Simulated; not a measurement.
**Slab bands of 3 layers of Pb on Au(111)**

Aim: the slab bands of 3 layers of Pb on Au(111), with their weight on the outer layers.

Method: plane-wave DFT, PBE, built-in PAW, in the first sound run; inputs show where later runs differ.

### 1. The structure

The cell holds 11 atoms: 8 Au and 3 Pb. Cell: a = 2.885 Å, b = 2.885 Å, c = 41.556 Å, α = 90.0°, β = 90.0°, γ = 60.0°. Vacuum lies along c.

Structure file:

```cif
data_structure
_symmetry_space_group_name_H-M 'P 1'
_symmetry_Int_Tables_number 1
_cell_length_a 2.8850
_cell_length_b 2.8850
_cell_length_c 41.5559
_cell_angle_alpha 90.000
_cell_angle_beta 90.000
_cell_angle_gamma 60.000
_cell_volume 299.54
loop_
_atom_site_label
_atom_site_type_symbol
_atom_site_fract_x
_atom_site_fract_y
_atom_site_fract_z
_atom_site_occupancy
Au1 Au 0.66667 0.66667 0.21658 1
Au2 Au 0.00000 0.00000 0.27326 1
Au3 Au 0.33333 0.33333 0.32995 1
Au4 Au 0.66667 0.66667 0.38663 1
Au5 Au 0.00000 0.00000 0.44332 1
Au6 Au 0.33333 0.33333 0.50000 1
Au7 Au 0.66667 0.66667 0.55668 1
Au8 Au 0.00000 0.00000 0.61337 1
Pb9 Pb 0.33333 0.33333 0.67005 1
Pb10 Pb 0.66667 0.66667 0.72674 1
Pb11 Pb 0.00000 0.00000 0.78342 1
```

### 2. Relaxation

The structure is relaxed first, because levels and dipoles at a surface follow the positions of the outer atoms.

input.yaml

```yaml
crystal:
  lattice:
    - [2.8849956672, 0.0, 0.0]
    - [1.4424978336, 2.4984795376, 0.0]
    - [0.0, 0.0, 41.5558909829]
  atoms:
    - { symbol: Au, position: [0.6666666667, 0.6666666667, 0.216575792] }
    - { symbol: Au, position: [0.0, 0.0, 0.2732606336] }
    - { symbol: Au, position: [0.3333333333, 0.3333333333, 0.3299454752] }
    - { symbol: Au, position: [0.6666666667, 0.6666666667, 0.3866303168] }
    - { symbol: Au, position: [0.0, 0.0, 0.4433151584] }
    - { symbol: Au, position: [0.3333333333, 0.3333333333, 0.5] }
    - { symbol: Au, position: [0.6666666667, 0.6666666667, 0.5566848416] }
    - { symbol: Au, position: [0.0, 0.0, 0.6133696832] }
    - { symbol: Pb, position: [0.3333333333, 0.3333333333, 0.6700545248] }
    - { symbol: Pb, position: [0.6666666667, 0.6666666667, 0.7267393664] }
    - { symbol: Pb, position: [0.0, 0.0, 0.783424208] }
kpoints:
  mp_grid: { grid: [18, 18, 1] }
hamiltonian:
  xc: pbe
scf:
  occupations: { method: fermi_dirac, width: 0.1 }
  convergence: { dr2_threshold: 1.0e-08 }
efield:
  axis: 3
  dipole_correction: true
  ramp_position: 0.97
  ramp_width: 0.06
relax:
  f_tol: 0.01
  max_steps: 60
  constraints: [{ sites: [2, 3, 4, 5] }]
output:
  write_potential: true
  write_density: true
  volumetric_format: npy
```

The run is started by

```console
dft run input.yaml --threads 4 --pin off --max-ram 12288MiB --backend cpu --events-out ev --progress --plain --runs-dir out
```

Numbers of over 12 decimals in the logs are rounded to 6 here.

Log:

```text
Engine: dft, aarch64-unknown-linux-gnu
Pseudopotentials: kind: paw
Pseudopotential: Au, paw, valence charge 19, recommended cutoff 420 eV (normal), Au.paw
Pseudopotential: Pb, paw, valence charge 14, recommended cutoff 420 eV (normal), Pb.paw
Functional definition: PBE
  parameter kappa = 0.804
  parameter beta = 0.066725
  exchange = pbe_x(kappa = kappa, mu = beta*pi^2/3)
  correlation = pbe_c(beta = beta)
Crystal: 11 atoms, lattice volume = 299.539 Å³
Basis set: ecut = 420 eV, 5851 PW (Γ), exchange–correlation on 40×40×576 points (8 copies of the dense FFT grid, shifted against one another)
Bands: 117, of which v1, the nominal top of the filled ones, is band 97 counted from 1 (96 counted from 0)
Symmetry: 6 space group operations
Space group: P3m1 (ITA 156), of the structure as read, at distance tolerance 6.7e-5 Å
k-points: 37 of 324 (time reversal used)
Non-local potential: Au, projectors of the file, l = 0: 3, l = 1: 2, l = 2: 2, l = 3: 1
Non-local potential: Pb, projectors of the file, l = 0: 2, l = 1: 2, l = 2: 2, l = 3: 2
PAW form: soft (Blöchl's): semilocal exchange-correlation on the pseudo side does not see the compensation charge
PAW one-centre angular grid: Au, 590 points (default); XC on 64 Gauss nodes
PAW one-centre angular grid: Pb, 590 points (default); XC on 64 Gauss nodes
Initial density: superposition of atomic densities (neutral atoms: chi_scale 0, normalization atom), corrected by the library's trained network
Initial wavefunctions: pseudopotential atomic-orbital guess
Functional: x = pbe(κ = 0.804, μ = 0.219515), c = pbe(β = 0.066725)
SCF iter   1: F=—  HF=-140906.016022 eV  |F-HF|=—  |Δ(HF+E_count)|=         —  Δρ=3.90e-3  dr2=4.63e0  ethr=1.77e-3  p=0.027 e·Å  D=1.66e-2 V/Å  ΔV_dip=-0.69 eV  dr2_dipole=5.27e0  V_vac-E_F(+/−)=3.72/4.40 eV  ⟨swp⟩=8.9  Hψ=20793  notcnv=0  defer=193
efield: sawtooth ramp at fractional position 0.9700 (set: `efield.ramp_position`, or a place that a band, a saddle search or an elastic batch's reference lends), width 0.0600; the density the first Hamiltonian is built on has a dipole p = 0.027 e·Å; the dipole correction subtracts the counter field D = 1.66e-2 V/Å, which shifts the + side's vacuum level by -0.69 eV against the − side's; the planar-averaged density in the ramp window peaks in size at 3.2e-5 e/Å³
preconditioner: auto → LDOS  [metal: Δε(μ)=0.022 eV  Ē_g=12.606 eV  σ=0.100 eV  W_gap=0.06  n_scr=62 (ndim 8)  ℏωp=24.5 eV  f_vac=0.354  D(μ)=3.08/eV (n_scr^D=18)  β→1.0]
SCF iter   2: F=—  HF=-140905.969080 eV  |F-HF|=—  |Δ(HF+E_count)|=   4.69e-2  Δρ=1.73e-3  dr2=7.77e-2  ethr=1.77e-3  p=0.068 e·Å  D=4.10e-2 V/Å  ΔV_dip=-1.70 eV  dr2_dipole=6.50e-2  V_vac-E_F(+/−)=3.55/5.25 eV  ⟨swp⟩=1.6  Hψ=5118  notcnv=0  defer=258
SCF iter   3: F=—  HF=-140905.967209 eV  |F-HF|=—  |Δ(HF+E_count)|=   1.87e-3  Δρ=1.09e-3  dr2=1.07e-2  ethr=4.01e-5  p=0.063 e·Å  D=3.79e-2 V/Å  ΔV_dip=-1.57 eV  dr2_dipole=3.27e-6  V_vac-E_F(+/−)=3.52/5.10 eV  ⟨swp⟩=2.0  Hψ=6613  notcnv=0  defer=275
SCF iter   4: F=—  HF=-140905.965160 eV  |F-HF|=—  |Δ(HF+E_count)|=   2.05e-3  Δρ=3.04e-4  dr2=5.66e-4  ethr=5.53e-6  p=0.064 e·Å  D=3.88e-2 V/Å  ΔV_dip=-1.61 eV  dr2_dipole=2.64e-6  V_vac-E_F(+/−)=3.54/5.15 eV  ⟨swp⟩=3.0  Hψ=7360  notcnv=0  defer=275
SCF iter   5: F=—  HF=-140905.965053 eV  |F-HF|=—  |Δ(HF+E_count)|=   1.07e-4  Δρ=5.12e-5  dr2=1.60e-5  ethr=2.92e-7  p=0.064 e·Å  D=3.89e-2 V/Å  ΔV_dip=-1.62 eV  dr2_dipole=4.61e-7  V_vac-E_F(+/−)=3.53/5.15 eV  ⟨swp⟩=2.8  Hψ=7562  notcnv=0  defer=275
SCF iter   6: F=—  HF=-140905.965460 eV  |F-HF|=—  |Δ(HF+E_count)|=   4.08e-4  Δρ=2.12e-5  dr2=4.00e-6  ethr=8.27e-9  p=0.064 e·Å  D=3.90e-2 V/Å  ΔV_dip=-1.62 eV  dr2_dipole=4.13e-10  V_vac-E_F(+/−)=3.54/5.15 eV  ⟨swp⟩=2.4  Hψ=7276  notcnv=0  defer=264
SCF iter   7: F=—  HF=-140905.965460 eV  |F-HF|=—  |Δ(HF+E_count)|=   2.69e-8  Δρ=6.82e-6  dr2=3.10e-7  ethr=2.06e-9  p=0.065 e·Å  D=3.90e-2 V/Å  ΔV_dip=-1.62 eV  dr2_dipole=5.52e-9  V_vac-E_F(+/−)=3.54/5.16 eV  ⟨swp⟩=2.1  Hψ=6425  notcnv=0  defer=264
SCF iter   8: F=—  HF=-140905.965460 eV  |F-HF|=—  |Δ(HF+E_count)|=   4.12e-8  Δρ=2.46e-6  dr2=3.84e-8  ethr=1.60e-10  p=0.065 e·Å  D=3.90e-2 V/Å  ΔV_dip=-1.62 eV  dr2_dipole=1.05e-9  V_vac-E_F(+/−)=3.54/5.16 eV  ⟨swp⟩=3.4  Hψ=8120  notcnv=0  defer=264
SCF iter   9: F=-140905.965460 eV  HF=-140905.965460 eV  |F-HF|=1.36e-8  |Δ(HF+E_count)|=   8.91e-9  Δρ=8.92e-7  dr2=3.21e-9  ethr=5.15e-12  p=0.065 e·Å  D=3.90e-2 V/Å  ΔV_dip=-1.62 eV  dr2_dipole=3.52e-11  V_vac-E_F(+/−)=3.54/5.16 eV  ⟨swp⟩=11.0  Hψ=32116  notcnv=0
SCF 1 converged in 9 iterations: F = -140905.965460 eV  dr2 = 3.21e-9
  greatest PAW one-centre occupation: 1.000 electrons in one spin orbital (limit 2), on the Au atom at site 2 (counted from 0), in its partial waves of l = 0
relax step   1: F+E_penalty+E_count = -140905.96546010 eV  Δ(F+E_penalty+E_count) = +0.000e0 eV  max|allowed force component| = 4.972e0 eV/Å  Δτ_max = 0.0000 Å  (9 SCF iters, accepted)
Initial density: handed on by an earlier stage of this run
Initial wavefunctions: those handed on with the density
iter 1 solved again at ethr=9.78e-5 eV; its pass at ethr=3.10e-3 eV (dr2=1.90e-1 eV) is discarded
SCF iter   1: F=—  HF=-140907.155136 eV  |F-HF|=—  |Δ(HF+E_count)|=         —  Δρ=3.46e-3  dr2=1.70e-1  ethr=9.78e-5  p=0.065 e·Å  D=3.90e-2 V/Å  ΔV_dip=-1.62 eV  dr2_dipole=6.77e-2  V_vac-E_F(+/−)=3.51/5.13 eV  ⟨swp⟩=1.9  Hψ=20307  notcnv=0  defer=106
efield: sawtooth ramp at fractional position 0.9700 (set: `efield.ramp_position`, or a place that a band, a saddle search or an elastic batch's reference lends), width 0.0600; the density the first Hamiltonian is built on has a dipole p = 0.065 e·Å; the dipole correction subtracts the counter field D = 3.90e-2 V/Å, which shifts the + side's vacuum level by -1.62 eV against the − side's; the planar-averaged density in the ramp window peaks in size at 7.6e-6 e/Å³
preconditioner: auto → LDOS  [metal: Δε(μ)=0.053 eV  Ē_g=12.605 eV  σ=0.100 eV  W_gap=0.13  n_scr=62 (ndim 8)  ℏωp=24.5 eV  f_vac=0.348  D(μ)=3.59/eV (n_scr^D=18)  β→1.0]
SCF iter   2: F=—  HF=-140907.151608 eV  |F-HF|=—  |Δ(HF+E_count)|=   3.53e-3  Δρ=1.77e-3  dr2=2.52e-2  ethr=8.77e-5  p=0.064 e·Å  D=3.86e-2 V/Å  ΔV_dip=-1.60 eV  dr2_dipole=8.91e-4  V_vac-E_F(+/−)=3.54/5.15 eV  ⟨swp⟩=2.0  Hψ=7558  notcnv=0  defer=106
SCF iter   3: F=—  HF=-140907.148737 eV  |F-HF|=—  |Δ(HF+E_count)|=   2.87e-3  Δρ=1.06e-3  dr2=9.33e-3  ethr=1.30e-5  p=0.067 e·Å  D=4.03e-2 V/Å  ΔV_dip=-1.68 eV  dr2_dipole=1.43e-4  V_vac-E_F(+/−)=3.50/5.18 eV  ⟨swp⟩=2.9  Hψ=8700  notcnv=0  defer=106
[...]
relax step  21: F+E_penalty+E_count = -140909.98422546 eV  Δ(F+E_penalty+E_count) = -3.642e-4 eV  max|allowed force component| = 4.976e-3 eV/Å  Δτ_max = 0.0799 Å  (8 SCF iters, accepted)
relax step  22: F+E_penalty+E_count = -140909.98419238 eV  Δ(F+E_penalty+E_count) = +3.308e-5 eV  max|allowed force component| = 8.511e-3 eV/Å  Δτ_max = 0.0231 Å  (8 SCF iters, accepted)
SCF iter   1: F=—  HF=-140909.983867 eV  |F-HF|=—  |Δ(HF+E_count)|=         —  Δρ=1.11e-4  dr2=2.38e-4  ethr=1.74e-6  p=0.056 e·Å  D=3.41e-2 V/Å  ΔV_dip=-1.42 eV  dr2_dipole=2.44e-6  V_vac-E_F(+/−)=3.84/5.26 eV  ⟨swp⟩=3.3  Hψ=10315  notcnv=0  defer=271
efield: sawtooth ramp at fractional position 0.9700 (set: `efield.ramp_position`, or a place that a band, a saddle search or an elastic batch's reference lends), width 0.0600; the density the first Hamiltonian is built on has a dipole p = 0.056 e·Å; the dipole correction subtracts the counter field D = 3.41e-2 V/Å, which shifts the + side's vacuum level by -1.42 eV against the − side's; the planar-averaged density in the ramp window peaks in size at 8.0e-4 e/Å³
preconditioner: auto → LDOS  [metal: Δε(μ)=0.014 eV  Ē_g=12.123 eV  σ=0.100 eV  W_gap=0.03  n_scr=62 (ndim 8)  ℏωp=24.5 eV  f_vac=0.263  D(μ)=4.16/eV (n_scr^D=20)  β→1.0]
SCF iter   2: F=—  HF=-140909.983871 eV  |F-HF|=—  |Δ(HF+E_count)|=   3.73e-6  Δρ=7.30e-5  dr2=4.38e-5  ethr=1.23e-7  p=0.056 e·Å  D=3.41e-2 V/Å  ΔV_dip=-1.42 eV  dr2_dipole=2.18e-5  V_vac-E_F(+/−)=3.84/5.26 eV  ⟨swp⟩=2.0  Hψ=7133  notcnv=0  defer=272
SCF iter   3: F=—  HF=-140909.983867 eV  |F-HF|=—  |Δ(HF+E_count)|=   3.94e-6  Δρ=2.90e-5  dr2=1.45e-5  ethr=2.26e-8  p=0.056 e·Å  D=3.41e-2 V/Å  ΔV_dip=-1.42 eV  dr2_dipole=1.47e-6  V_vac-E_F(+/−)=3.84/5.26 eV  ⟨swp⟩=2.2  Hψ=6346  notcnv=0  defer=272
SCF iter   4: F=—  HF=-140909.984250 eV  |F-HF|=—  |Δ(HF+E_count)|=   3.83e-4  Δρ=4.61e-6  dr2=2.37e-7  ethr=7.48e-9  p=0.056 e·Å  D=3.41e-2 V/Å  ΔV_dip=-1.42 eV  dr2_dipole=1.54e-8  V_vac-E_F(+/−)=3.84/5.26 eV  ⟨swp⟩=2.3  Hψ=6300  notcnv=0  defer=272
SCF iter   5: F=—  HF=-140909.984250 eV  |F-HF|=—  |Δ(HF+E_count)|=   9.84e-9  Δρ=2.70e-6  dr2=6.09e-8  ethr=1.22e-10  p=0.056 e·Å  D=3.41e-2 V/Å  ΔV_dip=-1.42 eV  dr2_dipole=3.87e-10  V_vac-E_F(+/−)=3.84/5.26 eV  ⟨swp⟩=2.4  Hψ=6532  notcnv=0  defer=272
SCF iter   6: F=-140909.984250 eV  HF=-140909.984250 eV  |F-HF|=3.64e-9  |Δ(HF+E_count)|=   8.47e-9  Δρ=7.96e-7  dr2=6.23e-9  ethr=5.15e-12  p=0.056 e·Å  D=3.41e-2 V/Å  ΔV_dip=-1.42 eV  dr2_dipole=9.02e-10  V_vac-E_F(+/−)=3.84/5.26 eV  ⟨swp⟩=8.5  Hψ=31127  notcnv=0
WARN: efield: at this solve's end the planar-averaged density reaches 8.02e-4 e/Å³ inside the ramp window [0.9459, 0.0541] (bound 1e-5 e/Å³), and -1.04e-5 e/Å³ on another of its planes; the window's nearer edge stands 3.23 Å from this solve's nearest atom along the axis. Its work functions, free energy, forces, stress, dipole, levels and responses can be off, and this figure does not tell by how much. The cell may have no vacuum along `efield.axis`. A short vacuum, a low `basis.ecutwfc` or `basis.ecutrho_ratio` and negative occupations (`scf.occupations.method`) can put density there. See the manual's quickstart, § The vacuum guard
SCF 23 converged in 6 iterations: F = -140909.984250 eV  dr2 = 6.23e-9
relax step  23: F+E_penalty+E_count = -140909.98424972 eV  Δ(F+E_penalty+E_count) = -5.734e-5 eV  max|allowed force component| = 2.470e-3 eV/Å  Δτ_max = 0.0144 Å  (6 SCF iters, accepted)
NSCF: frozen V_eff on 37 k-points
the band table was solved once a step of the walk had ended and its energy, with any forces and stress, was formed, with the checks that follow a solve (21136 applications of the Hamiltonian). They found nothing against the state; the energy, forces and stress were not computed again (output.eigenvalues in the input reference)
WARN: The output density's exchange-correlation potential varies sharply where the density is thin. Do not read a vacuum level from v_tot or v_xc, or from such a field of the output density. On a cell that repeats whose density bears no net charge and no dipole along the vacuum's axis use v_es (v_loc + v_h of the components); under efield.dipole_correction with no amplitude use v_es + v_field, which holds any externa [...]
SCF converged after 6 iterations
Free energy (F): -140909.984250 eV
Harris-Foulkes:  -140909.984250 eV  (|F-HF|=3.64e-9)
Internal energy: -140909.849453 eV  (E = F + TS)
E sigma→0 (E₀):  -140909.916851 eV
Entropy (-TS):   -0.134797 eV (-12.254 meV/atom)
Fermi energy:    11.526575 eV
Dipole field:    D = 0.034128 V/Å  (p = 0.056493 e·Å, saw-weighted, corrected)
Work function:   Φ+ = 3.8355 eV (in doubt: plateau slope 8.5e-2 eV/Å)   Φ− = 5.2651 eV
Levels:          The Fermi level and band energies are counted from a zero that moves with the ramp; work functions are not
Vacuum region:   at the solve's end the planar-averaged density reaches 8.02e-4 e/Å³ inside the ramp window [0.9459, 0.0541] (bound 1e-5 e/Å³), and -1.04e-5 e/Å³ on another of its planes
--- Per-component energies (eV) ---
  E_band       = -3128.020850
  E_kinetic    = 5722.748328
  E_local      = -411340.044883  (includes V_loc(G=0)·N_el)
  E_nonlocal   = 1644.377277
  E_hartree    = 203675.672004
  E_xc         = -2491.685688
  E_vxc        = -2606.475643  (∫ρ·V_xc dr)
  E_paw        = -108873.591189  (= ΣΔE_a)
  E_vpaw       = -3901.805653  (= ΣTr[D̂ρ^β])
  E_aug_tail   = 0.011717  (compensation charges beyond the density's cutoff)
  E_efield     = 0.000964  (sawtooth field / dipole correction)
  E_vefield    = 1.829474  (∫n·V_field dr)
  E_ewald      = 170752.662018
  E_smearing   = -0.134797  (= −TS)
  E_closure    = -0.000000  (closes the sum)
  Σ components = -140909.984250   (vs F -140909.984250, Δ=0.00e0)
--- Forces (eV/Å), atoms counted from 1 ---
  atom   1  Au     0.00000000     0.00000000    -0.00018867
  atom   2  Au     0.00000000     0.00000000     0.00033809
  atom   3  Au    -0.00000000    -0.00000000    -0.39162017
  atom   4  Au    -0.00000000     0.00000000    -0.00593417
  atom   5  Au    -0.00000000     0.00000000    -0.00552908
  atom   6  Au     0.00000000    -0.00000000     0.40511207
  atom   7  Au     0.00000000    -0.00000000    -0.00151945
  atom   8  Au    -0.00000000     0.00000000    -0.00247039
  atom   9  Pb     0.00000000     0.00000000     0.00160003
  atom  10  Pb    -0.00000000    -0.00000000     0.00018443
  atom  11  Pb     0.00000000     0.00000000    -0.00010995
  max |Σ_I F_I| component: 1.37e-4 eV/Å
--- Band table (eV; the first three rows and the last of 37) ---
  k-point 0: bands = [... 93 lower, 9.1458, 9.2154, 9.3884, 9.3884, 9.5282, 9.5282, 9.7693, 11.1140, ... 16 higher]
  k-point 1: bands = [... 93 lower, 9.1475, 9.2443, 9.3549, 9.3904, 9.5313, 9.6615, 10.2640, 11.4085, ... 16 higher]
  k-point 2: bands = [... 93 lower, 9.1506, 9.2701, 9.3946, 9.5403, 9.6421, 10.1500, 10.9193, 12.0449, ... 16 higher]
  k-point 36: bands = [... 93 lower, 9.8456, 9.9646, 10.0739, 14.1391, 14.1559, 14.1726, 14.3849, 14.4313, ... 16 higher]
--- Relaxed structure (23 steps of the walk, 22 accepted, 0 SCFs on fresh bases) ---
  F+E_penalty+E_count = -140909.98424972 eV   max|allowed force component| = 2.470e-3 eV/Å
  atoms:
    - { symbol: Au, position: [0.666667, 0.666667, 0.210472] }
    - { symbol: Au, position: [-5.209179424108615e-18, 0, 0.270818] }
    - { symbol: Au, position: [0.333333, 0.333333, 0.329945] }
    - { symbol: Au, position: [0.666667, 0.666667, 0.386630] }
    - { symbol: Au, position: [0.0, 0.0, 0.443315] }
    - { symbol: Au, position: [0.333333, 0.333333, 0.5] }
    - { symbol: Au, position: [0.666667, 0.666667, 0.559391] }
    - { symbol: Au, position: [1.3386433048109016e-17, 0, 0.619648] }
    - { symbol: Pb, position: [0.333333, 0.333333, 0.686745] }
    - { symbol: Pb, position: [0.666667, 0.666667, 0.775527] }
    - { symbol: Pb, position: [1.808534725846216e-16, 0, 0.868243] }
```

The job ended after 16 min (4 threads of Arm Neoverse V1, shared host; peak memory 1.6 GiB; 62 min of CPU time).

The steps of the relaxation (22 of 23):

```
step  energy less that of the first step (eV)  largest force component (eV/Å)
   1                                   0.0000                          4.9717
   2                                  -1.1816                          3.1576
   3                                  -1.9344                          2.1707
   4                                  -2.4121                          1.4616
   5                                  -2.7297                          1.0362
   6                                  -2.9811                          0.8753
   7                                  -3.1912                          0.7502
   8                                  -3.3595                          0.5980
   9                                  -3.5068                          0.4915
  10                                  -3.6252                          0.3848
  11                                  -3.7279                          0.2989
  13                                  -3.8788                          0.1766
  14                                  -3.9318                          0.1457
  15                                  -3.9686                          0.1010
  16                                  -3.9940                          0.0709
  17                                  -4.0093                          0.0425
  18                                  -4.0166                          0.0188
  19                                  -4.0151                          0.0807
  20                                  -4.0184                          0.0082
  21                                  -4.0188                          0.0050
  22                                  -4.0187                          0.0085
  23                                  -4.0188                          0.0025
```

Relaxation step 19 was tried and not accepted.

The run keeps the 6 symmetry operations that it works with, so distortions that break them were not tested.

The atoms that moved most (Å):

```
atom     dx     dy      dz  length
Pb11  0.000  0.000   3.525   3.525
Pb10  0.000  0.000   2.027   2.027
 Pb9  0.000  0.000   0.694   0.694
 Au8  0.000  0.000   0.261   0.261
 Au1  0.000  0.000  -0.254   0.254
 Au7  0.000  0.000   0.112   0.112
 Au2  0.000  0.000  -0.102   0.102
```

Numbers from this step:

| Item | Value |
| --- | --- |
| energy at zero smearing | -140909.9169 eV |
| work function, upper face | 3.835 eV |
| work function, lower face | 5.265 eV |
| dipole along the normal | 0.05649 e·Å |
| step between the vacuum levels | -1.430 eV |

The relaxation took 23 steps and lowered the energy by 4.0 eV; the largest force on the free atoms ends at 0.0025 eV/Å.

The work function of the upper face is 3.84 eV. The program marks this work function as in doubt.

[end of part 1 of 3]

[Logs are printed without paths, hosts, clocks, repeated set-up lines and the standing remarks that a program may print on its own settings, such as how far it seeks lower states.]

[Hosts, paths, dates, database ids (printed as entryN), source tags and the programs' standing remarks are cut or masked in the printed files.]

[Maps of the electrostatic potential energy from the program leave out the sawtooth potential of an applied field or a dipole correction, so their vacuum need not be flat; planar profiles and work functions include it.]
